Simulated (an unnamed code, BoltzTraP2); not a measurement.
# CO2 (invented, CdI2 type): band edges, effective masses and transport, part 2 of 4

Wanted: the gap, valleys, effective masses and constant-relaxation-time transport of CO2 (invented, CdI2 type).

unnamed code; DFT PBEsol, scalar-relativistic, plane waves, PAW.

So far, gap on the ground-state mesh (eV): step 2 (a first look on a coarse mesh) 4.57; step 3 (relaxing cell and atoms) 4.85.

## Step 4: Relaxing the structure

Band edges move by tens of meV for each per cent of volume, so cell and ions are relaxed before anything is read from the bands.

Contents of input.yaml:

```yaml
crystal:
  lattice:
    - [2.3450815313, 0.0, 0.0]
    - [-1.1725407657, 2.0309001801, 0.0]
    - [0.0, 0.0, 5.0734278243]
  atoms:
    - { symbol: C, position: [0.0, 0.0, 0.0] }
    - { symbol: O, position: [0.3333333333, 0.6666666667, 0.172253603] }
    - { symbol: O, position: [0.6666666667, 0.3333333333, 0.827746397] }
kpoints:
  mp_grid: { grid: [12, 12, 6] }
hamiltonian:
  xc: pbesol
scf:
  occupations: { method: gaussian, width: 0.02 }
output:
  forces: true
  stress: true
  eigenvalues: true
  write_density: true
  write_potential: true
  elf: true
  volumetric_format: npy
relax:
  adjacent_minimum: "off"
  f_tol: 0.005
  max_steps: 80
  cell: { stress_tol: 0.05 }
```

Launch:

```console
$ dft run input.yaml --threads 2 --pin off --max-ram 5120MiB --backend cpu --events-out ev --progress --plain --runs-dir out
```

Numbers of over 12 decimals in the logs are rounded to 6 here.

What it wrote:

```text
[...]
Crystal: 3 atoms, lattice volume = 24.163 Å³
Basis set: ecut = 420 eV, 461 PW (Γ), exchange–correlation on 32×32×72 points (8 copies of the dense FFT grid, shifted against one another)
Bands: 12, of which v1, the nominal top of the filled ones, is band 8 counted from 1 (7 counted from 0)
Symmetry: 12 space group operations
[...]
k-points: 100 of 864
[...]
SCF iter   1: F=—  HF=-1362.553112 eV  |F-HF|=—  |Δ(HF+E_count)|=         —  Δρ=1.52e-2  dr2=3.67e-2  ethr=1.77e-3  ⟨swp⟩=6.2  Hψ=7909  notcnv=0
[...]
SCF iter   6: F=-1362.543528 eV  HF=-1362.543528 eV  |F-HF|=3.42e-8  |Δ(HF+E_count)|=   9.35e-7  Δρ=2.94e-5  dr2=7.23e-8  ethr=6.25e-10  ⟨swp⟩=9.2  Hψ=10072  notcnv=0
SCF 1 converged in 6 iterations: F = -1362.543528 eV  dr2 = 7.23e-8
[...]
relax step   1: F+E_penalty+E_count = -1362.54352799 eV  Δ(F+E_penalty+E_count) = +0.000e0 eV  max|allowed force component| = 7.567e-3 eV/Å  Δτ_max = 0.0000 Å  P = +0.131 GPa  Ω = 24.163 Å³  (6 SCF iters, dr2 threshold 1.00e-7 eV, accepted)
Crystal: 3 atoms, lattice volume = 24.233 Å³
[...]
SCF iter   4: F=-1362.543028 eV  HF=-1362.543029 eV  |F-HF|=1.23e-7  |Δ(HF+E_count)|=   1.77e-8  Δρ=2.57e-5  dr2=1.46e-7  ethr=9.60e-10  ⟨swp⟩=11.0  Hψ=9637  notcnv=0
SCF 2 converged in 4 iterations: F = -1362.543028 eV  dr2 = 1.46e-7
relax step   2: F+E_penalty+E_count = -1362.54302845 eV  Δ(F+E_penalty+E_count) = +4.995e-4 eV  max|allowed force component| = 3.155e-3 eV/Å  Δτ_max = 0.0024 Å  P = +0.049 GPa  Ω = 24.233 Å³  energy of the carried Pulay correction = -5.494e-4 eV  (4 SCF iters, dr2 threshold 1.54e-7 eV, accepted)
Crystal: 3 atoms, lattice volume = 24.281 Å³
[...]
SCF iter   5: F=-1362.542656 eV  HF=-1362.542656 eV  |F-HF|=9.55e-10  |Δ(HF+E_count)|=   2.20e-8  Δρ=4.68e-6  dr2=2.55e-9  ethr=1.66e-10  ⟨swp⟩=8.7  Hψ=7093  notcnv=0
SCF 3 converged in 5 iterations: F = -1362.542656 eV  dr2 = 2.55e-9
relax step   3: F+E_penalty+E_count = -1362.54265627 eV  Δ(F+E_penalty+E_count) = +3.722e-4 eV  max|allowed force component| = 3.974e-4 eV/Å  Δτ_max = 0.0017 Å  P = -0.002 GPa  Ω = 24.281 Å³  energy of the carried Pulay correction = -9.316e-4 eV  (5 SCF iters, dr2 threshold 2.65e-8 eV, accepted)
[... from here on, the SCF cycles and remarks between the steps are left out ...]
relax step   4: F+E_penalty+E_count = -1362.54383897 eV  Δ(F+E_penalty+E_count) = -1.183e-3 eV  max|allowed force component| = 1.825e-4 eV/Å  Δτ_max = 0.0000 Å  P = +0.076 GPa  Ω = 24.281 Å³  stress off target by 2.58e-1 GPa  SCF on the basis re-selected at this cell (its energy is not comparable with the rows above)  (6 SCF iters)
relax step   5: F+E_penalty+E_count = -1362.54249200 eV  Δ(F+E_penalty+E_count) = +1.347e-3 eV  max|allowed force component| = 2.701e-3 eV/Å  Δτ_max = 0.0062 Å  P = +0.016 GPa  Ω = 24.457 Å³  energy of the carried Pulay correction = -1.532e-3 eV  (5 SCF iters, dr2 threshold 1.66e-7 eV, accepted)
relax step   6: F+E_penalty+E_count = -1362.54185331 eV  Δ(F+E_penalty+E_count) = +6.387e-4 eV  max|allowed force component| = 1.248e-3 eV/Å  Δτ_max = 0.0026 Å  P = -0.004 GPa  Ω = 24.530 Å³  energy of the carried Pulay correction = -2.187e-3 eV  (7 SCF iters, accepted)
relax step   7: F+E_penalty+E_count = -1362.54429199 eV  Δ(F+E_penalty+E_count) = -2.439e-3 eV  max|allowed force component| = 7.862e-4 eV/Å  Δτ_max = 0.0000 Å  P = +0.071 GPa  Ω = 24.530 Å³  stress off target by 2.13e-1 GPa  SCF on the basis re-selected at this cell (its energy is not comparable with the rows above)  (6 SCF iters)
relax step   8: F+E_penalty+E_count = -1362.54277540 eV  Δ(F+E_penalty+E_count) = +1.517e-3 eV  max|allowed force component| = 2.606e-3 eV/Å  Δτ_max = 0.0068 Å  P = +0.063 GPa  Ω = 24.722 Å³  energy of the carried Pulay correction = -1.667e-3 eV  (5 SCF iters, dr2 threshold 1.14e-7 eV, accepted)
relax step   9: F+E_penalty+E_count = -1362.54242277 eV  Δ(F+E_penalty+E_count) = +3.526e-4 eV  max|allowed force component| = 7.705e-3 eV/Å  Δτ_max = 0.0011 Å  P = -0.015 GPa  Ω = 24.762 Å³  energy of the carried Pulay correction = -2.024e-3 eV  (4 SCF iters, dr2 threshold 1.17e-8 eV, accepted)
relax step  10: F+E_penalty+E_count = -1362.54235325 eV  Δ(F+E_penalty+E_count) = +6.952e-5 eV  max|allowed force component| = 2.532e-4 eV/Å  Δτ_max = 0.0004 Å  P = +0.003 GPa  Ω = 24.770 Å³  energy of the carried Pulay correction = -2.095e-3 eV  (4 SCF iters, dr2 threshold 1.59e-8 eV, accepted)
relax step  11: F+E_penalty+E_count = -1362.54450196 eV  Δ(F+E_penalty+E_count) = -2.149e-3 eV  max|allowed force component| = 3.018e-5 eV/Å  Δτ_max = 0.0000 Å  P = +0.044 GPa  Ω = 24.770 Å³  stress off target by 1.60e-1 GPa  SCF on the basis re-selected at this cell (its energy is not comparable with the rows above)  (6 SCF iters)
relax step  12: F+E_penalty+E_count = -1362.54256748 eV  Δ(F+E_penalty+E_count) = +1.934e-3 eV  max|allowed force component| = 3.598e-4 eV/Å  Δτ_max = 0.0079 Å  P = -0.027 GPa  Ω = 25.004 Å³  energy of the carried Pulay correction = -2.035e-3 eV  (5 SCF iters, dr2 threshold 6.42e-8 eV, accepted)
relax step  13: F+E_penalty+E_count = -1362.54288236 eV  Δ(F+E_penalty+E_count) = -3.149e-4 eV  max|allowed force component| = 4.500e-4 eV/Å  Δτ_max = 0.0011 Å  P = -0.002 GPa  Ω = 24.969 Å³  energy of the carried Pulay correction = -1.723e-3 eV  (6 SCF iters, accepted)
relax step  14: F+E_penalty+E_count = -1362.54464636 eV  Δ(F+E_penalty+E_count) = -1.764e-3 eV  max|allowed force component| = 7.157e-4 eV/Å  Δτ_max = 0.0000 Å  P = +0.029 GPa  Ω = 24.969 Å³  stress off target by 1.22e-1 GPa  SCF on the basis re-selected at this cell (its energy is not comparable with the rows above)  (6 SCF iters)
relax step  15: F+E_penalty+E_count = -1362.54348923 eV  Δ(F+E_penalty+E_count) = +1.157e-3 eV  max|allowed force component| = 7.079e-4 eV/Å  Δτ_max = 0.0049 Å  P = +0.007 GPa  Ω = 25.113 Å³  energy of the carried Pulay correction = -1.227e-3 eV  (5 SCF iters, dr2 threshold 3.71e-8 eV, accepted)
relax step  16: F+E_penalty+E_count = -1362.54474821 eV  Δ(F+E_penalty+E_count) = -1.259e-3 eV  max|allowed force component| = 4.136e-4 eV/Å  Δτ_max = 0.0000 Å  P = +0.030 GPa  Ω = 25.113 Å³  stress off target by 1.12e-1 GPa  SCF on the basis re-selected at this cell (its energy is not comparable with the rows above)  (6 SCF iters)
relax step  17: F+E_penalty+E_count = -1362.54358841 eV  Δ(F+E_penalty+E_count) = +1.160e-3 eV  max|allowed force component| = 2.313e-3 eV/Å  Δτ_max = 0.0048 Å  P = -0.048 GPa  Ω = 25.257 Å³  energy of the carried Pulay correction = -1.184e-3 eV  (5 SCF iters, dr2 threshold 3.15e-8 eV, accepted)
relax step  18: F+E_penalty+E_count = -1362.54397646 eV  Δ(F+E_penalty+E_count) = -3.881e-4 eV  max|allowed force component| = 1.638e-3 eV/Å  Δτ_max = 0.0015 Å  P = +0.013 GPa  Ω = 25.210 Å³  energy of the carried Pulay correction = -8.044e-4 eV  (5 SCF iters, dr2 threshold 7.83e-9 eV, accepted)
relax step  19: F+E_penalty+E_count = -1362.54471951 eV  Δ(F+E_penalty+E_count) = -7.430e-4 eV  max|allowed force component| = 1.714e-3 eV/Å  Δτ_max = 0.0000 Å  P = +0.067 GPa  Ω = 25.210 Å³  stress off target by 7.78e-2 GPa  SCF on the basis re-selected at this cell (its energy is not comparable with the rows above)  (5 SCF iters)
relax step  20: F+E_penalty+E_count = -1362.54405400 eV  Δ(F+E_penalty+E_count) = +6.655e-4 eV  max|allowed force component| = 1.825e-3 eV/Å  Δτ_max = 0.0027 Å  P = -0.005 GPa  Ω = 25.293 Å³  energy of the carried Pulay correction = -6.921e-4 eV  (5 SCF iters, dr2 threshold 1.51e-8 eV, accepted)
relax step  21: F+E_penalty+E_count = -1362.54486136 eV  Δ(F+E_penalty+E_count) = -8.074e-4 eV  max|allowed force component| = 1.852e-3 eV/Å  Δτ_max = 0.0000 Å  P = +0.043 GPa  Ω = 25.293 Å³  stress off target by 6.95e-2 GPa  SCF on the basis re-selected at this cell (its energy is not comparable with the rows above)  (5 SCF iters)
relax step  22: F+E_penalty+E_count = -1362.54426043 eV  Δ(F+E_penalty+E_count) = +6.009e-4 eV  max|allowed force component| = 1.064e-2 eV/Å  Δτ_max = 0.0027 Å  P = +0.062 GPa  Ω = 25.369 Å³  energy of the carried Pulay correction = -6.265e-4 eV  (5 SCF iters, dr2 threshold 1.21e-8 eV, accepted)
relax step  23: F+E_penalty+E_count = -1362.54399193 eV  Δ(F+E_penalty+E_count) = +2.685e-4 eV  max|allowed force component| = 1.838e-3 eV/Å  Δτ_max = 0.0009 Å  P = +0.032 GPa  Ω = 25.401 Å³  energy of the carried Pulay correction = -9.008e-4 eV  (4 SCF iters, dr2 threshold 5.41e-8 eV, accepted)
relax step  24: F+E_penalty+E_count = -1362.54489723 eV  Δ(F+E_penalty+E_count) = -9.053e-4 eV  max|allowed force component| = 1.874e-3 eV/Å  Δτ_max = 0.0000 Å  P = +0.060 GPa  Ω = 25.401 Å³  stress off target by 9.89e-2 GPa  SCF on the basis re-selected at this cell (its energy is not comparable with the rows above)  (5 SCF iters)
relax step  25: F+E_penalty+E_count = -1362.54409414 eV  Δ(F+E_penalty+E_count) = +8.031e-4 eV  max|allowed force component| = 1.222e-3 eV/Å  Δτ_max = 0.0032 Å  P = -0.024 GPa  Ω = 25.501 Å³  energy of the carried Pulay correction = -8.189e-4 eV  (5 SCF iters, dr2 threshold 2.45e-8 eV, accepted)
relax step  26: F+E_penalty+E_count = -1362.54504772 eV  Δ(F+E_penalty+E_count) = -9.536e-4 eV  max|allowed force component| = 1.167e-3 eV/Å  Δτ_max = 0.0000 Å  P = +0.030 GPa  Ω = 25.501 Å³  stress off target by 7.62e-2 GPa  SCF on the basis re-selected at this cell (its energy is not comparable with the rows above)  (5 SCF iters)
relax step  27: F+E_penalty+E_count = -1362.54465808 eV  Δ(F+E_penalty+E_count) = +3.896e-4 eV  max|allowed force component| = 7.605e-4 eV/Å  Δτ_max = 0.0016 Å  P = +0.010 GPa  Ω = 25.550 Å³  energy of the carried Pulay correction = -4.033e-4 eV  (4 SCF iters, dr2 threshold 1.45e-8 eV, accepted)
[...]
SCF iter   5: F=-1362.545057 eV  HF=-1362.545057 eV  |F-HF|=5.68e-12  |Δ(HF+E_count)|=  2.89e-11  Δρ=1.81e-7  dr2=1.59e-12  ethr=1.00e-12  ⟨swp⟩=7.5  Hψ=6390  notcnv=0
SCF 28 converged in 5 iterations: F = -1362.545057 eV  dr2 = 1.59e-12
relax step  28: F+E_penalty+E_count = -1362.54505653 eV  Δ(F+E_penalty+E_count) = -3.985e-4 eV  max|allowed force component| = 8.487e-4 eV/Å  Δτ_max = 0.0000 Å  P = +0.022 GPa  Ω = 25.550 Å³  stress off target by 4.54e-2 GPa  SCF on the basis re-selected at this cell (its energy is not comparable with the rows above)  (5 SCF iters)
[...]
SCF converged after 5 iterations
Free energy (F): -1362.545057 eV
[...]
Internal energy: -1362.545057 eV  (E = F + TS)
E sigma→0 (E₀):  -1362.545057 eV
Fermi energy:    6.422870 eV
[...]
--- Forces (eV/Å), atoms counted from 1 ---
  atom   1  C      0.00000000     0.00000000     0.00000000
  atom   2  O      0.00000000     0.00000000    -0.00084874
  atom   3  O     -0.00000000    -0.00000000     0.00084874
  max |Σ_I F_I| component: 7.40e-17 eV/Å
--- Stress (GPa, compression-positive) ---
        0.011008       0.000000       0.000000
        0.000000       0.011008       0.000000
        0.000000       0.000000       0.045397
  P = ⅓ Tr σ = 0.0225 GPa (0.225 kbar)
--- Band table (eV; the first three rows and the last of 100) ---
  k-point 0: bands = [... 4 lower, 2.3289, 2.9862, 3.5628, 3.5628, 10.4119, 10.4512, 11.2865, 11.2865]
  k-point 1: bands = [... 4 lower, 2.3289, 2.8621, 3.5631, 3.5631, 10.4066, 10.5808, 11.2860, 11.2860]
  k-point 2: bands = [... 4 lower, 2.3292, 2.6167, 3.5642, 3.5642, 10.4057, 10.8314, 11.2853, 11.2853]
  k-point 99: bands = [... 4 lower, -3.2055, -2.9369, 3.3245, 3.3245, 11.0448, 14.4595, 14.4595, 14.7142]
--- Relaxed structure (18 steps of the walk, 18 accepted, 10 SCFs on fresh bases) ---
[...]
cell:  # Å, volume = 25.5503 Å³
    - [2.344979, 2.886627919380611e-11, -1.8255715196331384e-18]
    - [-1.172489, 2.030811, 6.813125663831468e-18]
    - [-3.949502488357886e-18, 1.473974394972057e-17, 5.365220]
  atoms:
    - { symbol: C, position: [0, 0, 0] }
    - { symbol: O, position: [0.333333, 0.666667, 0.162949] }
    - { symbol: O, position: [0.666667, 0.333333, 0.837051] }
```

The job ended after 32 s (2 threads of Arm Neoverse V1, shared host; peak memory 0.31 GiB; 61 s of CPU time).

Relaxation path (22 of 28):

| step | energy less that of the first step (eV) | largest force component (eV/Å) | pressure (GPa) | volume (Å³) |
| --- | --- | --- | --- | --- |
| 1 | 0.0000 | 0.0076 | 0.13 | 24.16 |
| 2 | 0.0005 | 0.0032 | 0.05 | 24.23 |
| 4* | -0.0003 | 0.0002 | 0.08 | 24.28 |
| 5 | 0.0010 | 0.0027 | 0.02 | 24.46 |
| 6 | 0.0017 | 0.0012 | 0.00 | 24.53 |
| 7* | -0.0008 | 0.0008 | 0.07 | 24.53 |
| 9 | 0.0011 | 0.0077 | -0.01 | 24.76 |
| 10 | 0.0012 | 0.0003 | 0.00 | 24.77 |
| 11* | -0.0010 | 0.0000 | 0.04 | 24.77 |
| 13 | 0.0006 | 0.0004 | 0.00 | 24.97 |
| 14* | -0.0011 | 0.0007 | 0.03 | 24.97 |
| 15 | 0.0000 | 0.0007 | 0.01 | 25.11 |
| 16* | -0.0012 | 0.0004 | 0.03 | 25.11 |
| 18 | -0.0004 | 0.0016 | 0.01 | 25.21 |
| 19* | -0.0012 | 0.0017 | 0.07 | 25.21 |
| 20 | -0.0005 | 0.0018 | -0.01 | 25.29 |
| 22 | -0.0007 | 0.0106 | 0.06 | 25.37 |
| 23 | -0.0005 | 0.0018 | 0.03 | 25.40 |
| 24* | -0.0014 | 0.0019 | 0.06 | 25.40 |
| 25 | -0.0006 | 0.0012 | -0.02 | 25.50 |
| 27 | -0.0011 | 0.0008 | 0.01 | 25.55 |
| 28* | -0.0015 | 0.0008 | 0.02 | 25.55 |

Relaxation steps marked * repeat the geometry before them on a plane-wave basis chosen anew for their cell, so energy and pressure can jump there. Other such steps can lie between the rows shown.

Forces are held to the 12 operations that the run works with; a distortion that breaks them can't arise in this run.

| conventional cell, symmetrised | before | after | change |
| --- | --- | --- | --- |
| a (Å) | 2.345 | 2.345 | -0.0 % |
| b (Å) | 2.345 | 2.345 | -0.0 % |
| c (Å) | 5.073 | 5.365 | +5.8 % |
| volume (Å³/atom) | 8.05 | 8.52 | +5.7 % |

The atoms that moved most (Å, as changes of fractional coordinates times the final cell):

| atom | dx | dy | dz | length |
| --- | --- | --- | --- | --- |
| O2 | 0.000 | 0.000 | -0.050 | 0.050 |
| O3 | 0.000 | 0.000 | 0.050 | 0.050 |

Final coordinates:

```cif
data_structure
_symmetry_space_group_name_H-M 'P 1'
_symmetry_Int_Tables_number 1
_cell_length_a 2.3450
_cell_length_b 2.3450
_cell_length_c 5.3652
_cell_angle_alpha 90.000
_cell_angle_beta 90.000
_cell_angle_gamma 120.000
_cell_volume 25.55
loop_
_atom_site_label
_atom_site_type_symbol
_atom_site_fract_x
_atom_site_fract_y
_atom_site_fract_z
_atom_site_occupancy
C1 C 0.00000 0.00000 0.00000 1
O2 O 0.33333 0.66667 0.16295 1
O3 O 0.66667 0.33333 0.83705 1
```

This step gave:

| Quantity | Value |
| --- | --- |
| free energy | -1362.5451 eV |
| pressure | 0.02247 GPa |
| energy per atom | -454.1817 eV |
| volume per atom | 8.517 Å³ |
| VBM k | 0, 0.1667, -0.1667 |
| CBM k | 0, -0.5, 0 |
| gap on the ground-state mesh | 4.787 eV |
| direct gap on the ground-state mesh | 5.218 eV |

Electrostatic potential energy in the ac plane at fractional y = 0.333, with atoms of O within 0.2 Å of it. With pseudopotentials it is smooth inside the atoms' cores, unlike the true potential.

Ten even steps from '_' (-37 eV) to '@' (13 eV):
```
****++****####++++++####
##******##**--..__..--**
##########==__________==
##%%%%%%##--__________--
%%%%%%%%%%--__________--
%%%%@@%%%%++..______..++
@@@@@@@@@@%%++--::--++%%
@@@@@@@@@@@@@@%%##%%@@@@
@@@@@@@@@@@@@@@@@@@@@@@@
@@@@@@@@@@@@@@@@@@@@@@@@
@@@@@@@@@@@@@@@@@@@@@@@@
@@@@@@@@@@@@@@@@@@@@@@@@
@@@@@@@@@@@@@@@@@@@@@@@@
@@@@@@@@@@@@@@@@@@@@@@@@
@@@@@@@@@@@@@@@@@@@@@@@@
@@@@@@@@@@@@@@@@@@@@@@@@
@@@@@@@@@@@@@@@@@@@@@@@@
@@@@@@@@@@@@@@@@@@@@@@@@
@@@@@@@@@@@@@@@@@@@@@@@@
@@@@@@@@@@@@@@@@@@@@@@@@
%%%%##%%%%@@@@@@@@@@@@%%
%%**++**%%%%%%@@@@@@%%%%
##**++**##%%%%%%%%%%%%%%
##******##%%%%%%%%%%%%%%
##******####%%%%%%%%%%##
****++****##%%%%%%%%%%##
**++++++**####%%%%%%####
```
Columns run along a (2.3 Å; values clipped at the 3rd and 97th percentile), rows up along c (5.4 Å). Atoms in or near the plane, at fractional coordinates: O at (0.67, 0.84).

Valence density in the ac plane at fractional y = 0.333, with atoms of O within 0.2 Å of it. It is the smooth field of the valence electrons, not physical close to the nuclei.

Ten steps, logarithmic in the rise over the least value, from '0' (0.0 e/Å³) to '9' (7.8 e/Å³):
```
555555566655
544456778776
544456899986
543457899987
533356899986
432346799976
321235677765
211123455543
110112333332
000001122211
000000001000
000000000000
000000000000
000000000000
000000000000
000000000000
011100000000
111111000001
223221110111
344432111112
455543211123
556553221223
566654322234
566654322234
556554322234
555554333334
455544444444
```
Columns run along a (2.3 Å), rows up along c (5.4 Å). Atoms in or near the plane, at fractional coordinates: O at (0.67, 0.84).

ELF in the ac plane at fractional y = 0.333, with atoms of O within 0.2 Å of it. It is the smooth field of the valence electrons, not physical close to the nuclei.

Ten even steps from '0' (0.00) to '9' (0.91):
```
444444677764
543457887887
632368865688
621268742478
620268864688
610168998998
510158999998
400048999998
300037899986
100014788874
000002455542
000000011100
000000000000
000000000000
000000000000
011100000000
123210000000
345431000001
467642000002
577753000003
678763100013
688863100013
688863100013
688863100013
578752100012
467642100012
455542233322
```
Columns run along a (2.3 Å), rows up along c (5.4 Å). Atoms in or near the plane, at fractional coordinates: O at (0.67, 0.84).

(Continued in part 3 of 4.)

[Launcher and loader lines and one remark on files are left out of these logs.]

[Logs are printed without paths, hosts, clocks, repeated set-up lines and the standing remarks that a program may print on its own settings, such as how far it seeks lower states.]

[Hosts, paths, dates, database ids (printed as entryN), source tags and the programs' standing remarks are cut or masked in the printed files.]
